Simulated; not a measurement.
Computed results, one entry a study.

```
The perfect Cu wire along [110], 4 atoms a period
1.0
    10.43000    0.00000    0.00000
     0.00000    9.36700    0.00000
     0.00000    0.00000    2.47026
Cu
4
Direct
  0.34170 0.49999 0.00000
  0.65830 0.49999 0.00000
  0.50000 0.35872 0.50000
  0.50000 0.64126 0.50000
# method: DFT PBE, plane waves, PAW; relaxation of a wire's period; PAW set soft_1 (and 1 further level or step)
# program: unnamed code
# settings of one run: cutoff 420 eV, 1×1×32 k-mesh, Fermi-Dirac occupations, smearing width 0.05 eV, PAW set soft 1
# cost: 2 runs, 23 s in all on 4 threads of Arm Neoverse V2, shared host (the runs of this entry)
# notes: Values taken over the cell’s volume include its vacuum.
# cell length, PBE: 2.470 Å
# ballistic conductance by band crossings, a lower bound, PBE: 3 G₀
```

[Logs are printed without paths, hosts, clocks, repeated set-up lines and the standing remarks that a program may print on its own settings, such as how far it seeks lower states.]

[Hosts, paths, dates, database ids (printed as entryN), source tags and the programs' standing remarks are cut or masked in the printed files.]
